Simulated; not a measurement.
Entries from a set of simulations; values are calculated unless marked as measured.

### Graphene on PtSe2: bands of a van der Waals stack

The cell holds 30 atoms: 18 C, 8 Se and 4 Pt. Cell: a = 7.408 Å, b = 7.408 Å, c = 19.881 Å, α = 90.0°, β = 90.0°, γ = 120.0°. It derives from C and PtSe2. How the cell was made: stack; lower: PtSe2; upper: graphene; cells lower: 4; cells upper: 9; strain percent: 0.54.; then relaxed. Regions: upper, 18 atoms (18 C); lower, 12 atoms (8 Se and 4 Pt). Vacuum lies along c.

* method: DFT, PBEsol, plane-wave PAW, default files, scalar-relativistic (and 1 further level or step)
* program: unnamed code
* settings of one run: cutoff 420 eV, 6×6×1 k-mesh, Fermi-Dirac occupations, smearing width 0.05 eV, photon energies (21.2, 150, 1486.7, 5950) eV, gaussian fwhm 0.15 eV, lorentzian fwhm at zero 0.05 eV, lorentzian slope 0.05 eV per eV, sample temperature 77 K, light linear, emission gaussian fwhm 0.3 eV, DOS method Gaussian, spectral half width 0.08 eV, supercell matrix ([3, 3, 0], [-3, 0, 0], [0, 0, 1]), paw, dipole on, PAW set soft 2
* cost: 4 runs, 13 min in all on 4 threads of Arm Neoverse V2, shared host (the runs of this entry)
* notes: The program’s warnings: xc potential rough in thin density. Spin–orbit coupling is left out, which matters for the heavy atoms here.
* least gap of the main run, on its meshes and path: under 0.05 eV or none
* work function, upper face: 4.40 eV
* strongest listed peak within 13 eV of the zero, at 1486.7 eV: 3.3 eV binding, mostly Pt 5d
* strongest listed peak within 13 eV of the zero, at 21.2 eV: 6.0 eV binding, mostly C 2p
* Pt 5d centre of the filled part: -4.55 eV (8.7 states an atom)

Graphene on PtSe2 has no clear gap on its mesh. At 21.2 eV the valence spectrum has its highest listed peaks within 10.8 eV at 1.1 eV (Se 4p), 2.4 eV (mixed, Se 4p leading), 3.3 eV (mixed, C 2p leading), 4.7 eV (mixed, C 2p leading) and 6.0 eV (C 2p).

[Hosts, paths, dates, database ids (printed as entryN), source tags and the programs' standing remarks are cut or masked in the printed files.]

[Maps of the electrostatic potential energy from the program leave out the sawtooth potential of an applied field or a dipole correction, so their vacuum need not be flat; work functions include it.]
